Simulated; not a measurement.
## 1T-CaF2 bilayer (AB) in a perpendicular field

Wanted: the out-of-plane response of the 1T-CaF2 bilayer (AB). A positive field points along +c.

Calculated with an electronic-structure code; plane-wave DFT, PBE-D4, built-in PAW, in the first sound run; inputs show where later runs differ.

## Step 1: Set-up

The cell holds 6 atoms: 4 F and 2 Ca. Cell: a = 3.580 Å, b = 3.580 Å, c = 43.776 Å, α = 90.0°, β = 90.0°, γ = 120.0°. Regions: layer 1: 1T-CaF2, 3 atoms (2 F and 1 Ca); layer 2: 1T-CaF2, 3 atoms (2 F and 1 Ca). Vacuum lies along c.

Structure file:

```cif
data_structure
_symmetry_space_group_name_H-M 'P 1'
_symmetry_Int_Tables_number 1
_cell_length_a 3.5800
_cell_length_b 3.5800
_cell_length_c 43.7759
_cell_angle_alpha 90.000
_cell_angle_beta 90.000
_cell_angle_gamma 120.000
_cell_volume 485.88
loop_
_atom_site_label
_atom_site_type_symbol
_atom_site_fract_x
_atom_site_fract_y
_atom_site_fract_z
_atom_site_occupancy
F1 F 0.66667 0.33333 0.42718 1
Ca2 Ca 0.00000 0.00000 0.44817 1
F3 F 0.33333 0.66667 0.46916 1
F4 F 0.00000 0.00000 0.53084 1
Ca5 Ca 0.33333 0.66667 0.55183 1
F6 F 0.66667 0.33333 0.57282 1
```

## Step 2: Relaxation

The starting cell is a guess, so the in-plane lattice and the atoms are relaxed first, with the slab cut off from its images along the normal.

Input file input.yaml:

```yaml
crystal:
  lattice:
    - [3.58, 0.0, 0.0]
    - [-1.79, 3.1003709455, 0.0]
    - [0.0, 0.0, 43.7758904597]
  atoms:
    - { symbol: F, position: [0.6666666667, 0.3333333333, 0.4271757765] }
    - { symbol: Ca, position: [0.0, 0.0, 0.4481684418] }
    - { symbol: F, position: [0.3333333333, 0.6666666667, 0.469161107] }
    - { symbol: F, position: [0.0, 0.0, 0.530838893] }
    - { symbol: Ca, position: [0.3333333333, 0.6666666667, 0.5518315582] }
    - { symbol: F, position: [0.6666666667, 0.3333333333, 0.5728242235] }
  periodic: [true, true, false]
kpoints:
  mp_grid: { grid: [12, 12, 1] }
hamiltonian:
  xc: pbe
  dispersion: d4
scf:
  occupations: { method: fermi_dirac, width: 0.05 }
  convergence: { dr2_threshold: 1.0e-09 }
relax:
  f_tol: 0.004
  max_steps: 90
  cell: {}
output:
  write_potential: true
  write_density: true
  volumetric_format: npy
```

Launch:

```
$ dft run input.yaml --threads 4 --pin off --max-ram 6144MiB --backend cpu --events-out ev --progress --plain --runs-dir out
```

Numbers of over 12 decimals in the logs are rounded to 6 here.

The log of the run:

```text
Warning: relax.cell: scf.convergence.dr2_threshold = 1e-9 eV is looser than the 2.23738849765e-10 eV advised for a relaxation that steers and ends on the stress (1e-10 eV for each atom of the cell: 6, times the square of relax.cell.stress_2d_tol = 0.05 N/m over 16.4 Å (the atoms' height at the walk's start and 5 Å past either face), 3.053e-2 GPa, over a crystal's default 0.05). What an SCF threshold leaves in a stress goes as its square root, and in the free energy as the threshold itself, and one threshold admits the most on a small cell: [figures from the program's tests cut] Set scf.convergence.dr2_threshold to 2.23738849765e-10 eV or tighter. [rest of the remark cut]
Engine: dft, x86_64-unknown-linux-gnu
Pseudopotentials: kind: paw
Pseudopotential: F, paw, valence charge 7, recommended cutoff 420 eV (normal), F.paw
Pseudopotential: Ca, paw, valence charge 10, recommended cutoff 420 eV (normal), Ca.paw
Functional definition: PBE
  parameter kappa = 0.804
  parameter beta = 0.066725
  exchange = pbe_x(kappa = kappa, mu = beta*pi^2/3)
  correlation = pbe_c(beta = beta)
Crystal: 6 atoms, lattice volume = 485.883 Å³
Basis set: ecut = 420 eV, 9333 PW (Γ), exchange–correlation on 48×48×600 points (8 copies of the dense FFT grid, shifted against one another)
Bands: 30, of which v1, the nominal top of the filled ones, is band 24 counted from 1 (23 counted from 0)
Symmetry: 12 space group operations
Space group: P-3m1 (ITA 164), of the structure as read, at distance tolerance 7.9e-5 Å
k-points: 19 of 144
Non-local potential: F, projectors of the file, l = 0: 2, l = 1: 2, l = 2: 1
Non-local potential: Ca, projectors of the file, l = 0: 3, l = 1: 2, l = 2: 2
PAW form: soft (Blöchl's): semilocal exchange-correlation on the pseudo side does not see the compensation charge
PAW one-centre angular grid: F, 110 points (default); XC on 64 Gauss nodes
PAW one-centre angular grid: Ca, 110 points (default); XC on 64 Gauss nodes
Initial density: superposition of atomic densities (neutral atoms: chi_scale 0, normalization atom), corrected by the library's trained network
Initial wavefunctions: pseudopotential atomic-orbital guess
Functional: x = pbe(κ = 0.804, μ = 0.219515), c = pbe(β = 0.066725)
SCF iter   1: F=—  HF=-6879.246342 eV  |F-HF|=—  |Δ(HF+E_count)|=         —  Δρ=1.02e-3  dr2=5.32e-3  ethr=1.77e-3  ⟨swp⟩=20.3  Hψ=5305  notcnv=0
preconditioner: auto → Resta (q_TF=auto, 1.855 Å⁻¹)  ε∞=1.4  [insulator: Δε(μ)=6.995 eV  Ē_g=17.589 eV  σ=0.050 eV  W_gap=1.00  n_scr=24 (ndim 8)  ℏωp=11.2 eV  f_vac=0.794  D(μ)=0.00/eV (n_scr^D=0)  ε∞_Penn≈1.4  vacuum switching on, ρ_ref=2.2e-2 e/Å³]
SCF iter   2: F=—  HF=-6879.251016 eV  |F-HF|=—  |Δ(HF+E_count)|=   4.67e-3  Δρ=1.22e-3  dr2=4.62e-3  ethr=1.11e-5  ⟨swp⟩=3.1  Hψ=1501  notcnv=0  defer=32
SCF iter   3: F=—  HF=-6879.249892 eV  |F-HF|=—  |Δ(HF+E_count)|=   1.12e-3  Δρ=3.24e-4  dr2=3.42e-4  ethr=9.62e-6  ⟨swp⟩=2.0  Hψ=774  notcnv=0  defer=32
SCF iter   4: F=—  HF=-6879.250079 eV  |F-HF|=—  |Δ(HF+E_count)|=   1.88e-4  Δρ=9.92e-5  dr2=3.73e-5  ethr=7.13e-7  ⟨swp⟩=3.0  Hψ=1200  notcnv=0  defer=32
SCF iter   5: F=—  HF=-6879.250123 eV  |F-HF|=—  |Δ(HF+E_count)|=   4.34e-5  Δρ=4.08e-5  dr2=7.03e-6  ethr=7.77e-8  ⟨swp⟩=2.8  Hψ=990  notcnv=0  defer=32
SCF iter   6: F=—  HF=-6879.250126 eV  |F-HF|=—  |Δ(HF+E_count)|=   3.08e-6  Δρ=2.26e-5  dr2=1.95e-6  ethr=1.46e-8  ⟨swp⟩=3.1  Hψ=1038  notcnv=0  defer=32
SCF iter   7: F=—  HF=-6879.250087 eV  |F-HF|=—  |Δ(HF+E_count)|=   3.85e-5  Δρ=1.01e-5  dr2=4.11e-7  ethr=4.07e-9  ⟨swp⟩=2.2  Hψ=819  notcnv=0  defer=33
SCF iter   8: F=—  HF=-6879.250087 eV  |F-HF|=—  |Δ(HF+E_count)|=   5.53e-8  Δρ=9.29e-7  dr2=2.15e-9  ethr=8.56e-10  ⟨swp⟩=3.1  Hψ=1113  notcnv=0  defer=33
SCF iter   9: F=-6879.250087 eV  HF=-6879.250087 eV  |F-HF|=3.51e-10  |Δ(HF+E_count)|=   1.10e-9  Δρ=3.76e-7  dr2=5.26e-10  ethr=2.08e-12  ⟨swp⟩=10.7  Hψ=4242  notcnv=0
SCF 1 converged in 9 iterations: F = -6879.250087 eV  dr2 = 5.26e-10
  greatest PAW one-centre occupation: 0.995 electrons in one spin orbital (limit 2), on the Ca atom at site 4 (counted from 0), in its partial waves of l = 0
relax step   1: F+E_penalty+E_count = -6879.25008738 eV  Δ(F+E_penalty+E_count) = +0.000e0 eV  max|allowed force component| = 3.521e-1 eV/Å  Δτ_max = 0.0000 Å  P = +2.501 N/m  Ω = 485.883 Å³  fix = [c, alpha, beta]  reactions: c +0.000 N/m  (9 SCF iters, accepted)
Crystal: 6 atoms, lattice volume = 486.784 Å³
Initial density: handed on by an earlier stage of this run
Initial wavefunctions: those handed on with the density
iter 1 solved again at ethr=5.42e-4 eV; its pass at ethr=3.10e-3 eV (dr2=2.60e-1 eV) is discarded
SCF iter   1: F=—  HF=-6879.395777 eV  |F-HF|=—  |Δ(HF+E_count)|=         —  Δρ=6.34e-3  dr2=2.62e-1  ethr=5.42e-4  ⟨swp⟩=2.1  Hψ=4258  notcnv=0
preconditioner: auto → Resta (q_TF=auto, 1.854 Å⁻¹)  ε∞=1.4  [insulator: Δε(μ)=7.035 eV  Ē_g=17.645 eV  σ=0.050 eV  W_gap=1.00  n_scr=24 (ndim 8)  ℏωp=11.2 eV  f_vac=0.804  D(μ)=0.00/eV (n_scr^D=0)  ε∞_Penn≈1.4  vacuum switching on, ρ_ref=2.3e-2 e/Å³]
SCF iter   2: F=—  HF=-6879.334395 eV  |F-HF|=—  |Δ(HF+E_count)|=   6.14e-2  Δρ=2.75e-3  dr2=3.01e-2  ethr=5.42e-4  ⟨swp⟩=4.2  Hψ=1134  notcnv=0
SCF iter   3: F=—  HF=-6879.336185 eV  |F-HF|=—  |Δ(HF+E_count)|=   1.79e-3  Δρ=1.63e-3  dr2=9.36e-3  ethr=6.28e-5  ⟨swp⟩=3.4  Hψ=1337  notcnv=0  defer=32
SCF iter   4: F=—  HF=-6879.335321 eV  |F-HF|=—  |Δ(HF+E_count)|=   8.64e-4  Δρ=4.87e-4  dr2=5.98e-4  ethr=1.95e-5  ⟨swp⟩=2.7  Hψ=965  notcnv=0  defer=32
SCF iter   5: F=—  HF=-6879.335456 eV  |F-HF|=—  |Δ(HF+E_count)|=   1.35e-4  Δρ=1.30e-4  dr2=4.94e-5  ethr=1.25e-6  ⟨swp⟩=3.2  Hψ=1076  notcnv=0  defer=32
SCF iter   6: F=—  HF=-6879.335505 eV  |F-HF|=—  |Δ(HF+E_count)|=   4.87e-5  Δρ=4.12e-5  dr2=4.79e-6  ethr=1.03e-7  ⟨swp⟩=2.8  Hψ=967  notcnv=0  defer=32
SCF iter   7: F=—  HF=-6879.335474 eV  |F-HF|=—  |Δ(HF+E_count)|=   3.10e-5  Δρ=1.39e-5  dr2=4.08e-7  ethr=9.98e-9  ⟨swp⟩=3.1  Hψ=1131  notcnv=0  defer=34
SCF iter   8: F=—  HF=-6879.335474 eV  |F-HF|=—  |Δ(HF+E_count)|=   2.61e-7  Δρ=2.80e-6  dr2=2.33e-8  ethr=8.50e-10  ⟨swp⟩=2.8  Hψ=1115  notcnv=0  defer=34
SCF iter   9: F=-6879.335474 eV  HF=-6879.335474 eV  |F-HF|=3.06e-10  |Δ(HF+E_count)|=   7.57e-9  Δρ=5.41e-7  dr2=7.68e-10  ethr=2.08e-12  ⟨swp⟩=9.3  Hψ=4799  notcnv=0
SCF 2 converged in 9 iterations: F = -6879.335474 eV  dr2 = 7.68e-10
[...]
relax step  11: F+E_penalty+E_count = -6879.57166182 eV  Δ(F+E_penalty+E_count) = -3.298e-2 eV  max|allowed force component| = 1.192e-3 eV/Å  Δτ_max = 0.0000 Å  P = +0.649 N/m  Ω = 518.932 Å³  fix = [c, alpha, beta]  reactions: c +0.000 N/m  stress off target by 6.49e-1 N/m on what of the cell is left free  SCF on the basis re-selected at this cell (its energy is not comparable with the rows above)  (8 SCF iters)
relax step  12: F+E_penalty+E_count = -6879.57145951 eV  Δ(F+E_penalty+E_count) = +2.023e-4 eV  max|allowed force component| = 3.891e-3 eV/Å  Δτ_max = 0.0204 Å  P = +0.119 N/m  Ω = 524.270 Å³  energy of the carried Pulay correction = -3.159e-3 eV  fix = [c, alpha, beta]  reactions: c +0.000 N/m  (8 SCF iters, accepted)
relax step  13: F+E_penalty+E_count = -6879.57072987 eV  Δ(F+E_penalty+E_count) = +7.296e-4 eV  max|allowed force component| = 8.060e-4 eV/Å  Δτ_max = 0.0064 Å  P = +0.002 N/m  Ω = 525.645 Å³  energy of the carried Pulay correction = -4.021e-3 eV  fix = [c, alpha, beta]  reactions: c +0.000 N/m  (7 SCF iters, accepted)
iter 1 solved again at ethr=3.68e-6 eV; its pass at ethr=3.10e-3 eV (dr2=1.76e-3 eV) is discarded
SCF iter   1: F=—  HF=-6879.575206 eV  |F-HF|=—  |Δ(HF+E_count)|=         —  Δρ=6.25e-5  dr2=2.91e-6  ethr=3.68e-6  ⟨swp⟩=4.4  Hψ=7038  notcnv=0
eigensolver tolerance schedule: the retry pair's looser diagonalisation over-reported the residual by 605.13 of it (diagonalisation noise at 2.55 of the residual, at the tolerance the schedule requests for it); recorded, not acted on — ethr = c·dr2/N_el stays at c = 1.0e-1
preconditioner: auto → Resta (q_TF=auto, 1.831 Å⁻¹)  ε∞=1.4  [insulator: Δε(μ)=6.975 eV  Ē_g=17.613 eV  σ=0.050 eV  W_gap=1.00  n_scr=24 (ndim 8)  ℏωp=10.7 eV  f_vac=0.823  D(μ)=0.00/eV (n_scr^D=0)  ε∞_Penn≈1.4  vacuum switching on, ρ_ref=2.2e-2 e/Å³]
SCF iter   2: F=—  HF=-6879.574894 eV  |F-HF|=—  |Δ(HF+E_count)|=   3.12e-4  Δρ=2.70e-5  dr2=1.01e-6  ethr=6.06e-9  ⟨swp⟩=4.3  Hψ=1640  notcnv=0
SCF iter   3: F=—  HF=-6879.574971 eV  |F-HF|=—  |Δ(HF+E_count)|=   7.64e-5  Δρ=1.42e-5  dr2=1.56e-7  ethr=2.11e-9  ⟨swp⟩=2.8  Hψ=930  notcnv=0
SCF iter   4: F=—  HF=-6879.575010 eV  |F-HF|=—  |Δ(HF+E_count)|=   3.89e-5  Δρ=1.18e-6  dr2=2.50e-9  ethr=3.24e-10  ⟨swp⟩=2.8  Hψ=1227  notcnv=0
iter 5 met the thresholds in force, and the SCF goes on: an eigenvalue changes by 9.57 meV, over its tolerance of 1.06 meV (output.eigenvalues, Limitations)
SCF iter   5: F=-6879.575010 eV  HF=-6879.575010 eV  |F-HF|=1.46e-7  |Δ(HF+E_count)|=   4.84e-7  Δρ=4.91e-7  dr2=6.61e-10  ethr=2.08e-12  ⟨swp⟩=24.6  Hψ=5564  notcnv=0
iter 6 met the thresholds in force, and the SCF goes on: an eigenvalue changes by 6.70 meV, over its tolerance of 1.02 meV (output.eigenvalues, Limitations)
SCF iter   6: F=-6879.575010 eV  HF=-6879.575010 eV  |F-HF|=4.83e-8  |Δ(HF+E_count)|=   9.82e-8  Δρ=1.69e-7  dr2=6.28e-11  ethr=1.38e-12  ⟨swp⟩=8.7  Hψ=3813  notcnv=0
Mixer restart at iter 6: flushing history
SCF iter   7: F=-6879.575010 eV  HF=-6879.575010 eV  |F-HF|=2.15e-10  |Δ(HF+E_count)|=   4.84e-8  Δρ=2.01e-7  dr2=1.54e-10  ethr=1.00e-12  ⟨swp⟩=8.6  Hψ=3776  notcnv=0
SCF 14 converged in 7 iterations: F = -6879.575010 eV  dr2 = 1.54e-10
relax step  14: F+E_penalty+E_count = -6879.57501016 eV  Δ(F+E_penalty+E_count) = -4.280e-3 eV  max|allowed force component| = 7.928e-4 eV/Å  Δτ_max = 0.0000 Å  P = +0.037 N/m  Ω = 525.645 Å³  fix = [c, alpha, beta]  reactions: c +0.000 N/m  stress off target by 3.75e-2 N/m on what of the cell is left free  SCF on the basis re-selected at this cell (its energy is not comparable with the rows above)  (7 SCF iters)
basis re-selected at this cell: Δ(F+E_penalty+E_count) = -4.280e-3 eV, ΔP = +0.035 N/m vs the last step (what re-selecting the basis moved, of the pressure what is left beyond the Pulay correction that the steps carried, after the strain that the cell walked since its last selection, with what the two solves' SCF thresholds leave and, on support functions, any second-order correction that the steps lacked; it is no m [...]
WARN: The output density's exchange-correlation potential varies sharply where the density is thin. Do not read a vacuum level from v_tot or v_xc, or from such a field of the output density. On a cell that repeats whose density bears no net charge and no dipole along the vacuum's axis use v_es (v_loc + v_h of the components); under efield.dipole_correction with no amplitude use v_es + v_field, which holds any externa [...]
SCF converged after 7 iterations
an eigenvalue changed by more than its tolerance at an iteration that met the thresholds in force, so the SCF went on 2 times, its first undamped step at iteration 6: the last check found none over its tolerance
Free energy (F): -6879.575010 eV
Harris-Foulkes:  -6879.575010 eV  (|F-HF|=2.15e-10)
Internal energy: -6879.575010 eV  (E = F + TS)
E sigma→0 (E₀):  -6879.575010 eV
Fermi energy:    -4.885503 eV
--- Per-component energies (eV) ---
  E_band       = -931.718753
  E_kinetic    = 1386.518128
  E_local      = -157040.007288  (includes V_loc(G=0)·N_el)
  E_nonlocal   = 420.166316
  E_hartree    = 77725.731737
  E_xc         = -597.520686
  E_vxc        = -756.409679  (∫ρ·V_xc dr)
  E_paw        = -2518.949768  (= ΣΔE_a)
  E_vpaw       = -393.458819  (= ΣTr[D̂ρ^β])
  E_aug_tail   = 0.008246  (compensation charges beyond the density's cutoff)
  E_ewald      = 73744.927639
  E_disp       = -0.449334  (pairwise vdW)
  E_smearing   = -0.000000  (= −TS)
  E_closure    = -0.000000  (closes the sum)
  Σ components = -6879.575010   (vs F -6879.575010, Δ=0.00e0)
--- Forces (eV/Å), atoms counted from 1 ---
  atom   1  F      0.00000000    -0.00000000    -0.00000587
  atom   2  Ca     0.00000000     0.00000000    -0.00079277
  atom   3  F     -0.00000000     0.00000000     0.00032295
  atom   4  F      0.00000000    -0.00000000    -0.00032295
  atom   5  Ca     0.00000000    -0.00000000     0.00079277
  atom   6  F     -0.00000000     0.00000000     0.00000587
  max |Σ_I F_I| component: 4.63e-18 eV/Å
--- 2D stress c σ (N/m, compression-positive) ---
        0.037485      -0.000000       0.000000
        0.000000       0.037485       0.000000
        0.000000       0.000000       0.000000
  P = ½ c Tr σ = 0.0375 N/m
--- Band table (eV; the first three rows and the last of 19) ---
  k-point 0: bands = [... 20 lower, -8.8625, -8.7200, -8.6762, -8.6762, -1.4948 (-1.4948°), -1.0978 (-1.0978°), 0.0330 (-0.0096°?), 0.1117, ... 2 higher]
  k-point 1: bands = [... 20 lower, -8.8854, -8.6910, -8.6831, -8.6692, -1.3620 (-1.3620°), -1.0023 (-1.0023°), 0.1332 (0.0912°?), 0.2114, ... 2 higher]
  k-point 2: bands = [... 20 lower, -8.8689, -8.7094, -8.6598, -8.6196, -1.0020 (-1.0020°), -0.7283 (-0.7283°), 0.3025 (0.3017°), 0.4886, ... 2 higher]
  k-point 18: bands = [... 20 lower, -8.7511, -8.7386, -8.7386, -8.5542, 0.2157, 0.5659, 0.5659, 0.8824, ... 2 higher]
  ° read free of the cell's end (the report's vacuum.weakly_bound_levels)
  °? not known for the slab's own: over its row's bound_up_to_ev there, or no deeper under its free states than its continued_xc_part_ev in size
--- Relaxed structure (12 steps of the walk, 11 accepted, 2 SCFs on fresh bases) ---
  F+E_penalty+E_count = -6879.57501016 eV   max|allowed force component| = 7.928e-4 eV/Å   (the final SCF, on the basis selected at the relaxed cell)
  cell:  # Å, volume = 525.6449 Å³
    - [3.723603, 0.0, 0]
    - [-1.861802, 3.224735, 0]
    - [0, 0, 43.7758904597]
  atoms:
    - { symbol: F, position: [0.666667, 0.333333, 0.441989] }
    - { symbol: Ca, position: [0, 0, 0.462316] }
    - { symbol: F, position: [0.333333, 0.666667, 0.482051] }
    - { symbol: F, position: [0, 0, 0.517949] }
    - { symbol: Ca, position: [0.333333, 0.666667, 0.537684] }
    - { symbol: F, position: [0.666667, 0.333333, 0.558011] }
```

The job ended after 48 s (4 threads of Intel Xeon Platinum 8488C (Sapphire Rapids), shared host; peak memory 1 GiB; 3.1 min of CPU time).

Relaxation path:

```csv
step,energy less that of the first step (eV),largest force component (eV/Å),volume (Å³)
1,0.0000,0.3521,485.88
2,-0.0854,0.1010,486.78
3,-0.1698,0.1723,490.40
4,-0.2106,0.4113,492.72
5,-0.2816,0.0912,507.37
6,-0.2712,0.1959,522.17
7,-0.2874,0.1127,518.81
8,-0.2886,0.0083,518.92
9,-0.2886,0.0048,518.82
10,-0.2886,0.0001,518.93
11*,-0.3216,0.0012,518.93
12,-0.3214,0.0039,524.27
13,-0.3206,0.0008,525.64
14*,-0.3249,0.0008,525.64
```

Relaxation steps marked * repeat the geometry before them on a plane-wave basis chosen anew for their cell, so energy and pressure can jump there. Relaxation step 6 was tried and not accepted.

Forces are held to the 12 operations that the run works with; a distortion that breaks them can't arise in this run.

```csv
cell as run,before,after,change
a (Å),3.580,3.724,+4.0 %
b (Å),3.580,3.724,+4.0 %
```

The atoms that moved most (Å, along periodic axes as changes of fractional coordinates times the final cell, across vacuum about the mean position):

```csv
atom,dx,dy,dz,length
F1,0.000,0.000,0.648,0.648
F6,0.000,0.000,-0.648,0.648
Ca5,0.000,0.000,-0.619,0.619
Ca2,0.000,0.000,0.619,0.619
F3,0.000,0.000,0.564,0.564
F4,0.000,0.000,-0.564,0.564
```

Final coordinates:

```xyz
6
Lattice="3.7236 0.0000 0.0000 -1.8618 3.2247 0.0000 0.0000 0.0000 43.7759" Properties=species:S:1:pos:R:3
F     1.8618    1.0749   19.3485
Ca    0.0000    0.0000   20.2383
F     0.0000    2.1498   21.1022
F     0.0000    0.0000   22.6737
Ca    0.0000    2.1498   23.5376
F     1.8618    1.0749   24.4274
```

Numbers from this step:

| Quantity | Value |
| --- | --- |
| gap on the k-mesh | 6.975 eV |

The lattice constant a goes from 3.580 to 3.724 Å.

(Part 1 of 4 ends here.)

[Logs are printed without paths, hosts, clocks, repeated set-up lines and the standing remarks that a program may print on its own settings, such as how far it seeks lower states.]

[Hosts, paths, dates, database ids (printed as entryN), source tags and the programs' standing remarks are cut or masked in the printed files.]

[Maps of the electrostatic potential energy from the program leave out the sawtooth potential of an applied field or a dipole correction, so their vacuum need not be flat; planar profiles and work functions include it.]
